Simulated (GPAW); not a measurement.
# O K-edge XANES of Sr2Ti2O5 (Cmmm), part 2 of 3

How do site, polarisation and core hole shape the O K edge of Sr2Ti2O5 (Cmmm)?

GPAW 26.7.0; X-ray absorption from dipole matrix elements to empty bands, plane-wave PAW LDA+U.

So far. Step 4 (Spectrum without a core hole, O atom 6): Main maxima below 24 eV (height): 1.5 eV (1.79), 5.1 eV (2.17), 12.2 eV (1.20) and 18.0 eV (0.84). 

## Step 6: Spectrum with XCH, O atom 5

The holes are 6.8 Å apart. In GPAW the data set carries the hole's charge, so charge=0 means a charged cell and charge=-1 a neutral one. The excited electron is kept in the cell, where it fills the lowest empty states and screens the hole. After the field has converged, empty bands are computed with the density fixed and the dipole matrix elements are summed.

The input, xas.py:

```python
import numpy as np
from ase import Atoms
from ase.parallel import parprint, paropen
from gpaw import GPAW, PW, FermiDirac, Mixer, MixerDif, setup_paths
from gpaw.test import gen
setup_paths.insert(0, '.')
gen('O', name='fch1s', xcname='LDA', corehole=(1, 0, 1), write_xml=True)
from gpaw.mpi import world
world.barrier()

atoms = Atoms('Sr4Ti4O10',
    cell=[[3.90773, -3.975337, 3.940037],
     [3.90773, 3.975337, 3.940037],
     [-3.90773, 3.975337, 3.940037]],
    scaled_positions=[[0.746496, 0.753504, 0.5],
     [0.246496, 0.753504, 0],
     [0.253504, 0.246496, 0.5],
     [0.753504, 0.246496, 0],
     [0.25, 0.249601, 0.000399],
     [0.75, 0.249601, 0.500399],
     [0.25, 0.750399, 0.499601],
     [0.75, 0.750399, 0.999601],
     [0.25, 0, 0.25],
     [0.75, 0, 0.75],
     [0, 0.274803, 0.725197],
     [0.5, 0.274803, 0.225197],
     [0, 0.725197, 0.274803],
     [0.5, 0.725197, 0.774803],
     [0.5, 0, 0],
     [0, 0, 0.5],
     [0, 0.5, 0],
     [0.5, 0.5, 0.5]],
    pbc=True)
atoms.calc = calc = GPAW(legacy_gpaw=True, mode=PW(500, force_complex_dtype=True), xc='LDA', setups={'Ti': ':d,3', 8: 'fch1s'},
    kpts={'size': (3, 3, 3), 'gamma': True}, occupations=FermiDirac(0.1),
    charge=-1, mixer=Mixer(0.05, 8, 50), maxiter=150,
    convergence={'density': 0.0001, 'eigenstates': 1e-6}, txt='scf.txt')
energy = atoms.get_potential_energy() + calc.get_reference_energy()
ef = calc.get_fermi_level()
out = dict(energy=energy, fermi=ef, forces=atoms.get_forces().tolist())
parprint(f'all-electron energy {energy:.4f} eV, Fermi level {ef:.4f} eV')
ev = np.array([[calc.get_eigenvalues(k, s) for k in range(len(calc.get_ibz_k_points()))] for s in range(calc.get_number_of_spins())])
out['homo'], out['lumo'], out['counts'] = ev[ev < ef].max(), ev[ev > ef].min(), sorted(set((ev < ef).sum((0, 2)).tolist()))
out['filled'] = (ev[:, 0] < ef).sum(1).tolist()

from ase.units import Ha
from gpaw.xas import dipole_matrix_elements
nb = int(calc.get_number_of_electrons() / 2) + 168
top, nb = nb, nb + 8 + nb // 12
nscf = calc.fixed_density(kpts={'size': (4, 4, 4), 'gamma': True}, nbands=nb,
    convergence={'bands': top, 'eigenstates': 5e-3}, maxiter=60, txt='nscf.txt')
cell = atoms.cell.array
ops = [cell.T @ U.T @ np.linalg.inv(cell.T) for U in nscf.wfs.kd.symmetry.op_scc]
E = np.arange(-6, 34, 0.1)
fwhm = np.interp(E, [4, 25], [0.9, 3.5])
Y, X, zero, highest = 0, 0, 1e9, 1e9
for spin in range(nscf.get_number_of_spins()):
    wfs = nscf.wfs
    mine = wfs.bd.get_slice()  # this rank's bands
    A = dipole_matrix_elements(wfs.setups[8])
    eps = np.zeros((wfs.kd.nibzkpts, nb))
    d = np.zeros((3, A.shape[1], wfs.kd.nibzkpts, nb), complex)
    for kpt in wfs.kpt_u:
        if kpt.s == spin and 8 in kpt.P_ani:
            eps[kpt.k, mine] = kpt.eps_n * Ha
            d[:, :, kpt.k, mine] = (kpt.weight * wfs.nspins / 2) ** 0.5 * np.inner(A, kpt.P_ani[8])
    world.sum(eps)
    world.sum(d)
    T = np.einsum('amkn,bmkn->abkn', d, d.conj()).real
    T = sum(np.einsum('ai,ijkn,bj->abkn', R, T, R) for R in ops) / len(ops)
    empty = eps > ef
    zero, highest = min(zero, eps[empty].min()), min(highest, eps[:, top - 1].min())
    lines = [(eps, T, empty)] if spin == 0 else lines + [(eps, T, empty)]
for eps, T, empty in lines:
    f = np.einsum('aakn->akn', T).reshape(3, -1)
    x = eps.ravel() - zero
    w = np.interp(x, E, fwhm) / 2.35482
    g = np.exp(-0.5 * ((E[:, None] - x) / w) ** 2) / (w * (2 * np.pi) ** 0.5)
    Y = Y + (f * empty.ravel()) @ g.T
    X = X + (f * ~empty.ravel()) @ g.T
out.update(E=E.round(2).tolist(), xas=Y.tolist(), xes=X.tolist(), zero=zero, valid=highest - zero, nk=len(eps), nb=nb)
for i in range(0, len(E), 10):
    parprint(f'{E[i]:7.2f}', *(f'{v:10.3e}' for v in Y[:, i]))
import json
with paropen('out.json', 'w') as f:
    json.dump(out, f)
```

Run with:

```
> OMP_NUM_THREADS=1 mpirun -n 4 gpaw python xas.py
```

Wall time 3.5 min (4 MPI ranks of Intel Xeon Platinum 8488C (Sapphire Rapids), shared host); peak memory 0.62 GiB.

The O K spectrum, O atom 5, excited-electron core hole (neutral cell) (energy from the lowest empty level; intensity scaled to a mean of 1 over the first 20 eV; polarised curves are means over the symmetry-equivalent atoms):

```csv
E (eV),isotropic,ε ∥ x,ε ∥ y,ε ∥ z
-2.0,0.00,0.00,0.00,0.00
-1.4,0.00,0.00,0.00,0.00
-0.8,0.02,0.01,0.04,0.00
-0.2,0.28,0.10,0.55,0.17
0.4,1.12,0.29,1.12,1.95
1.0,1.44,0.49,1.01,2.81
1.6,1.36,2.27,1.00,0.82
2.2,1.56,3.33,0.69,0.66
2.8,1.42,1.66,1.20,1.41
3.4,1.48,1.23,1.54,1.68
4.0,1.62,1.45,1.50,1.90
4.6,1.62,1.21,1.67,1.97
5.2,1.27,1.03,1.58,1.19
5.8,0.81,0.94,0.90,0.60
6.4,0.60,0.54,0.75,0.50
7.0,0.62,0.20,0.98,0.69
7.6,0.76,0.13,1.16,0.99
8.2,0.78,0.19,1.07,1.07
8.8,0.74,0.36,0.91,0.97
9.4,0.84,0.79,0.84,0.88
10.0,1.13,1.65,0.92,0.83
10.6,1.54,2.74,1.06,0.83
11.2,1.76,3.36,1.09,0.82
11.8,1.55,2.94,0.93,0.77
12.4,1.09,1.96,0.67,0.64
13.0,0.68,1.16,0.44,0.45
13.6,0.43,0.74,0.28,0.29
14.2,0.33,0.53,0.23,0.23
14.8,0.33,0.42,0.29,0.28
15.4,0.42,0.39,0.46,0.39
16.0,0.56,0.41,0.70,0.55
16.6,0.71,0.45,0.93,0.75
17.2,0.84,0.45,1.08,0.98
17.8,0.93,0.43,1.15,1.20
18.4,0.96,0.41,1.16,1.32
19.0,0.94,0.39,1.13,1.30
19.6,0.86,0.37,1.05,1.16
20.2,0.76,0.36,0.94,0.98
20.8,0.67,0.35,0.83,0.82
21.4,0.60,0.35,0.74,0.71
22.0,0.56,0.34,0.68,0.64
22.6,0.53,0.34,0.64,0.62
23.2,0.52,0.34,0.61,0.62
23.8,0.53,0.35,0.60,0.64
24.4,0.55,0.38,0.59,0.66
25.0,0.57,0.44,0.60,0.69
25.6,0.61,0.52,0.61,0.71
26.2,0.66,0.61,0.63,0.74
26.8,0.70,0.70,0.65,0.76
27.4,0.74,0.78,0.66,0.79
28.0,0.78,0.82,0.68,0.84
28.6,0.81,0.84,0.69,0.90
29.2,0.84,0.84,0.72,0.97
29.8,0.88,0.84,0.76,1.03
30.4,0.92,0.85,0.83,1.08
31.0,0.97,0.90,0.91,1.09
31.6,1.02,1.01,0.99,1.08
```

Main maxima below 24 eV (height): 0.8 eV (1.50), 2.1 eV (1.57), 4.4 eV (1.64), 7.9 eV (0.78), 11.2 eV (1.76) and 18.5 eV (0.96). 

The total-energy difference is 534.91 eV. One term is added: -8.83 eV, since the hole is spin-paired here and a spin-polarised one costs that much less in the free atom (computed apart). The photon energy is then 526.08 eV. The functional leaves an error in such absolute values: in the free atom LDA prices this hole 4.1 eV below PBE (computed apart), and PBE is itself good to a few eV.

## Step 7: Spectrum with XCH, O atom 6

The holes are 6.8 Å apart. The excited electron is kept in the cell, where it fills the lowest empty states and screens the hole. After the field has converged, empty bands are computed with the density fixed and the dipole matrix elements are summed.

xas.py, as its differences from that of step 6:

```diff
@@ -33,3 +33,3 @@
     pbc=True)
-atoms.calc = calc = GPAW(legacy_gpaw=True, mode=PW(500, force_complex_dtype=True), xc='LDA', setups={'Ti': ':d,3', 8: 'fch1s'},
+atoms.calc = calc = GPAW(legacy_gpaw=True, mode=PW(500, force_complex_dtype=True), xc='LDA', setups={'Ti': ':d,3', 10: 'fch1s'},
     kpts={'size': (3, 3, 3), 'gamma': True}, occupations=FermiDirac(0.1),
@@ -59,3 +59,3 @@
     mine = wfs.bd.get_slice()  # this rank's bands
-    A = dipole_matrix_elements(wfs.setups[8])
+    A = dipole_matrix_elements(wfs.setups[10])
     eps = np.zeros((wfs.kd.nibzkpts, nb))
@@ -63,5 +63,5 @@
     for kpt in wfs.kpt_u:
-        if kpt.s == spin and 8 in kpt.P_ani:
+        if kpt.s == spin and 10 in kpt.P_ani:
             eps[kpt.k, mine] = kpt.eps_n * Ha
-            d[:, :, kpt.k, mine] = (kpt.weight * wfs.nspins / 2) ** 0.5 * np.inner(A, kpt.P_ani[8])
+            d[:, :, kpt.k, mine] = (kpt.weight * wfs.nspins / 2) ** 0.5 * np.inner(A, kpt.P_ani[10])
     world.sum(eps)
```

Run time: 3.3 min. Hardware: 4 MPI ranks; peak memory 0.62 GiB.

The O K spectrum, O atom 6, excited-electron core hole (neutral cell) (energy from the lowest empty level; intensity scaled to a mean of 1 over the first 20 eV; polarised curves are means over the symmetry-equivalent atoms):

```csv
E (eV),isotropic,ε ∥ x,ε ∥ y,ε ∥ z
-2.0,0.00,0.00,0.00,0.00
-1.4,0.00,0.00,0.00,0.00
-0.8,0.02,0.05,0.01,0.00
-0.2,0.37,0.86,0.20,0.04
0.4,1.16,2.40,0.92,0.15
1.0,1.52,2.25,2.06,0.25
1.6,0.77,0.77,1.33,0.21
2.2,0.57,0.59,0.31,0.80
2.8,1.15,1.10,0.39,1.95
3.4,1.86,1.70,1.22,2.65
4.0,2.42,1.52,2.05,3.69
4.6,2.12,1.32,1.88,3.15
5.2,1.59,1.66,1.89,1.23
5.8,1.15,1.41,1.64,0.42
6.4,0.59,0.72,0.86,0.20
7.0,0.46,0.51,0.68,0.17
7.6,0.50,0.43,0.70,0.37
8.2,0.61,0.45,0.73,0.67
8.8,0.79,0.59,0.75,1.03
9.4,1.08,0.70,0.82,1.72
10.0,1.31,0.72,0.86,2.35
10.6,1.29,0.77,0.86,2.24
11.2,1.17,0.90,0.86,1.74
11.8,1.09,1.01,0.84,1.42
12.4,0.95,0.93,0.76,1.17
13.0,0.75,0.71,0.63,0.90
13.6,0.59,0.51,0.54,0.71
14.2,0.53,0.41,0.55,0.64
14.8,0.57,0.39,0.69,0.63
15.4,0.67,0.46,0.91,0.64
16.0,0.79,0.58,1.12,0.67
16.6,0.88,0.74,1.21,0.68
17.2,0.90,0.91,1.13,0.67
17.8,0.89,1.07,0.97,0.63
18.4,0.86,1.18,0.84,0.55
19.0,0.80,1.19,0.76,0.47
19.6,0.73,1.09,0.70,0.40
20.2,0.65,0.94,0.66,0.35
20.8,0.59,0.81,0.62,0.33
21.4,0.55,0.74,0.59,0.33
22.0,0.54,0.73,0.56,0.34
22.6,0.55,0.75,0.54,0.36
23.2,0.57,0.79,0.54,0.38
23.8,0.60,0.82,0.55,0.41
24.4,0.63,0.86,0.58,0.46
25.0,0.68,0.90,0.62,0.52
25.6,0.73,0.92,0.67,0.60
26.2,0.77,0.93,0.71,0.68
26.8,0.81,0.92,0.75,0.76
27.4,0.84,0.90,0.79,0.83
28.0,0.87,0.88,0.85,0.88
28.6,0.90,0.87,0.91,0.91
29.2,0.94,0.87,0.99,0.95
29.8,0.98,0.88,1.07,0.99
30.4,1.02,0.89,1.14,1.04
31.0,1.06,0.88,1.18,1.11
31.6,1.07,0.84,1.18,1.20
```

Main maxima below 24 eV (height): 0.9 eV (1.54), 4.1 eV (2.45), 10.2 eV (1.33) and 17.2 eV (0.90). 

The total-energy difference is 534.82 eV. With the free-atom term of -8.83 eV for this edge, the photon energy is 525.99 eV.

## Step 8: Spectrum with XCH, O atom 8

The absorber has 2 Ti at 1.99 Å (linear, site symmetry 2/m).

xas.py, as its differences from that of step 7:

```diff
@@ -33,3 +33,3 @@
     pbc=True)
-atoms.calc = calc = GPAW(legacy_gpaw=True, mode=PW(500, force_complex_dtype=True), xc='LDA', setups={'Ti': ':d,3', 10: 'fch1s'},
+atoms.calc = calc = GPAW(legacy_gpaw=True, mode=PW(500, force_complex_dtype=True), xc='LDA', setups={'Ti': ':d,3', 14: 'fch1s'},
     kpts={'size': (3, 3, 3), 'gamma': True}, occupations=FermiDirac(0.1),
@@ -59,3 +59,3 @@
     mine = wfs.bd.get_slice()  # this rank's bands
-    A = dipole_matrix_elements(wfs.setups[10])
+    A = dipole_matrix_elements(wfs.setups[14])
     eps = np.zeros((wfs.kd.nibzkpts, nb))
@@ -63,5 +63,5 @@
     for kpt in wfs.kpt_u:
-        if kpt.s == spin and 10 in kpt.P_ani:
+        if kpt.s == spin and 14 in kpt.P_ani:
             eps[kpt.k, mine] = kpt.eps_n * Ha
-            d[:, :, kpt.k, mine] = (kpt.weight * wfs.nspins / 2) ** 0.5 * np.inner(A, kpt.P_ani[10])
+            d[:, :, kpt.k, mine] = (kpt.weight * wfs.nspins / 2) ** 0.5 * np.inner(A, kpt.P_ani[14])
     world.sum(eps)
```

Wall time 6 min (4 MPI ranks); peak memory 0.81 GiB; 24 min of CPU time.

The O K spectrum, O atom 8, excited-electron core hole (neutral cell) (energy from the lowest empty level; intensity scaled to a mean of 1 over the first 20 eV; polarised curves are means over the symmetry-equivalent atoms):

```csv
E (eV),isotropic,ε ∥ x,ε ∥ y,ε ∥ z
-2.0,0.00,0.00,0.00,0.00
-1.5,0.00,0.00,0.00,0.00
-1.0,0.00,0.01,0.00,0.00
-0.5,0.11,0.28,0.01,0.04
0.0,0.57,1.36,0.03,0.33
0.5,0.95,1.84,0.06,0.96
1.0,1.30,1.94,0.09,1.88
1.5,1.11,1.40,0.16,1.77
2.0,0.53,0.47,0.52,0.61
2.5,0.64,0.43,1.23,0.25
3.0,1.11,0.72,2.08,0.53
3.5,1.85,1.24,2.98,1.32
4.0,2.40,1.49,3.53,2.17
4.5,2.26,1.28,3.41,2.08
5.0,1.82,1.56,2.17,1.72
5.5,1.54,1.90,0.87,1.84
6.0,1.15,1.64,0.31,1.51
6.5,0.69,1.02,0.14,0.91
7.0,0.48,0.62,0.11,0.69
7.5,0.45,0.46,0.22,0.69
8.0,0.53,0.44,0.42,0.72
8.5,0.65,0.51,0.70,0.74
9.0,0.80,0.57,1.10,0.74
9.5,1.01,0.62,1.65,0.77
10.0,1.20,0.67,2.14,0.79
10.5,1.27,0.76,2.27,0.79
11.0,1.24,0.86,2.07,0.78
11.5,1.16,0.90,1.80,0.78
12.0,1.07,0.88,1.55,0.78
12.5,0.93,0.77,1.30,0.73
13.0,0.78,0.62,1.07,0.64
13.5,0.66,0.51,0.92,0.55
14.0,0.60,0.45,0.81,0.54
14.5,0.62,0.48,0.73,0.65
15.0,0.70,0.59,0.67,0.83
15.5,0.81,0.77,0.65,1.01
16.0,0.92,0.97,0.66,1.12
16.5,0.98,1.14,0.67,1.12
17.0,0.98,1.23,0.66,1.04
17.5,0.93,1.23,0.62,0.95
18.0,0.87,1.18,0.55,0.89
18.5,0.82,1.11,0.48,0.86
19.0,0.76,1.03,0.42,0.84
19.5,0.70,0.93,0.37,0.81
20.0,0.65,0.83,0.34,0.77
20.5,0.60,0.74,0.32,0.73
21.0,0.56,0.68,0.32,0.69
21.5,0.54,0.64,0.33,0.65
22.0,0.52,0.62,0.34,0.60
22.5,0.51,0.61,0.36,0.56
23.0,0.51,0.61,0.39,0.53
23.5,0.51,0.62,0.42,0.50
24.0,0.53,0.64,0.45,0.50
24.5,0.56,0.67,0.49,0.51
25.0,0.59,0.70,0.54,0.53
25.5,0.63,0.72,0.59,0.57
26.0,0.67,0.75,0.63,0.62
26.5,0.70,0.76,0.67,0.67
27.0,0.74,0.78,0.70,0.72
27.5,0.77,0.81,0.72,0.78
28.0,0.80,0.84,0.74,0.84
28.5,0.84,0.88,0.75,0.90
29.0,0.89,0.92,0.77,0.97
29.5,0.93,0.95,0.81,1.04
30.0,0.97,0.97,0.86,1.10
30.5,1.01,0.96,0.92,1.15
31.0,1.04,0.95,1.00,1.18
31.5,1.06,0.92,1.09,1.19
```

Main maxima below 24 eV (height): 1.2 eV (1.37), 4.1 eV (2.42), 10.5 eV (1.27) and 16.7 eV (0.98). 

The total-energy difference is 534.76 eV. With the free-atom term of -8.83 eV for this edge, the photon energy is 525.93 eV.

## Step 9: Excitation energy, O atom 5

With the excited electron kept in the cell the system stays neutral, and the energy difference is an excitation energy by itself. In a small cell that electron takes up a good share of the lowest empty band, or all of one, which shifts the value from the true onset. Here the hole and the electron are spin-polarised, as in the real final state.

Changed against the first core-hole run: core hole from spin-paired to spin-polarised.

The input, scf.py:

```python
import numpy as np
from ase import Atoms
from ase.parallel import parprint, paropen
from gpaw import GPAW, PW, FermiDirac, Mixer, MixerDif, setup_paths
from gpaw.test import gen
setup_paths.insert(0, '.')
gen('O', name='fch1s', xcname='LDA', corehole=(1, 0, 1), write_xml=True)
from gpaw.mpi import world
world.barrier()

atoms = Atoms('Sr4Ti4O10',
    cell=[[3.90773, -3.975337, 3.940037],
     [3.90773, 3.975337, 3.940037],
     [-3.90773, 3.975337, 3.940037]],
    scaled_positions=[[0.746496, 0.753504, 0.5],
     [0.246496, 0.753504, 0],
     [0.253504, 0.246496, 0.5],
     [0.753504, 0.246496, 0],
     [0.25, 0.249601, 0.000399],
     [0.75, 0.249601, 0.500399],
     [0.25, 0.750399, 0.499601],
     [0.75, 0.750399, 0.999601],
     [0.25, 0, 0.25],
     [0.75, 0, 0.75],
     [0, 0.274803, 0.725197],
     [0.5, 0.274803, 0.225197],
     [0, 0.725197, 0.274803],
     [0.5, 0.725197, 0.774803],
     [0.5, 0, 0],
     [0, 0, 0.5],
     [0, 0.5, 0],
     [0.5, 0.5, 0.5]],
    magmoms=[0.0, 0.0, 0.0, 0.0, 0.0, 0.0, 0.0, 0.0, 1.0, 0.0, 0.0, 0.0, 0.0, 0.0, 0.0, 0.0, 0.0, 0.0],
    pbc=True)
atoms.calc = calc = GPAW(legacy_gpaw=True, mode=PW(500, force_complex_dtype=True), xc='LDA', setups={'Ti': ':d,3', 8: 'fch1s'},
    kpts={'size': (3, 3, 3), 'gamma': True}, occupations=FermiDirac(0.1),
    charge=-1, mixer=MixerDif(0.05, 8, 50), maxiter=150,
    convergence={'density': 0.0001, 'eigenstates': 1e-6}, txt='scf.txt')
energy = atoms.get_potential_energy() + calc.get_reference_energy()
ef = calc.get_fermi_level()
out = dict(energy=energy, fermi=ef, forces=atoms.get_forces().tolist(), magmoms=atoms.get_magnetic_moments().tolist())
parprint(f'all-electron energy {energy:.4f} eV, Fermi level {ef:.4f} eV')
ev = np.array([[calc.get_eigenvalues(k, s) for k in range(len(calc.get_ibz_k_points()))] for s in range(calc.get_number_of_spins())])
out['homo'], out['lumo'], out['counts'] = ev[ev < ef].max(), ev[ev > ef].min(), sorted(set((ev < ef).sum((0, 2)).tolist()))
out['filled'] = (ev[:, 0] < ef).sum(1).tolist()
import json
with paropen('out.json', 'w') as f:
    json.dump(out, f)
```

Run with:

```
> OMP_NUM_THREADS=1 mpirun -n 4 gpaw python scf.py
```

Run time: 2.2 min. Hardware: 4 MPI ranks; peak memory 0.54 GiB.

The total-energy difference is 525.98 eV.

## Step 10: Reference energy of the cell

The cell and mesh change for the next run, so it gets a reference energy of its own.

The input, scf.py:

```python
import numpy as np
from ase import Atoms
from ase.parallel import parprint, paropen
from gpaw import GPAW, PW, FermiDirac, Mixer, MixerDif, setup_paths
from gpaw.test import gen
setup_paths.insert(0, '.')
gen('O', name='nch1s', xcname='LDA', corehole=(1, 0, 0), write_xml=True)
from gpaw.mpi import world
world.barrier()

atoms = Atoms('Sr2Ti2O5',
    cell=[[0, 0, 3.940037],
     [3.90773, -3.975337, 0],
     [3.90773, 3.975337, 0]],
    scaled_positions=[[0, 0.246496, 0.753504],
     [0, 0.753504, 0.246496],
     [0.5, 0.249601, 0.249601],
     [0.5, 0.750399, 0.750399],
     [0.5, 0, 0],
     [0, 0.274803, 0.274803],
     [0, 0.725197, 0.725197],
     [0.5, 0.5, 0],
     [0.5, 0, 0.5]],
    pbc=True)
atoms.calc = calc = GPAW(legacy_gpaw=True, mode=PW(500, force_complex_dtype=True), xc='LDA', setups={'Ti': ':d,3', 4: 'nch1s'},
    kpts={'size': (4, 3, 3), 'gamma': True}, occupations=FermiDirac(0.1),
    charge=0, mixer=Mixer(0.05, 8, 50), maxiter=150,
    convergence={'density': 0.0001, 'eigenstates': 1e-6}, txt='scf.txt')
energy = atoms.get_potential_energy() + calc.get_reference_energy()
ef = calc.get_fermi_level()
out = dict(energy=energy, fermi=ef, forces=atoms.get_forces().tolist())
parprint(f'all-electron energy {energy:.4f} eV, Fermi level {ef:.4f} eV')
ev = np.array([[calc.get_eigenvalues(k, s) for k in range(len(calc.get_ibz_k_points()))] for s in range(calc.get_number_of_spins())])
out['homo'], out['lumo'], out['counts'] = ev[ev < ef].max(), ev[ev > ef].min(), sorted(set((ev < ef).sum((0, 2)).tolist()))
out['filled'] = (ev[:, 0] < ef).sum(1).tolist()
import json
with paropen('out.json', 'w') as f:
    json.dump(out, f)
```

It took 23 s on 4 MPI ranks; peak memory 0.23 GiB.

(Part 2 of 3 ends here.)

[Logs are printed without paths, hosts, clocks, repeated set-up lines and the standing remarks that a program may print on its own settings, such as how far it seeks lower states.]

[Hosts, paths, dates, database ids (printed as entryN), source tags and the programs' standing remarks are cut or masked in the printed files.]

[Lists of maxima count a maximum above −3 eV only where it reaches 4 % of the highest in the window and stands out from its surroundings by 2 % of it (1.5 % where it reaches 55 %); shoulders and weaker maxima are passed over, and of the rest the first, up to two pre-edge ones and the few strongest are named.]
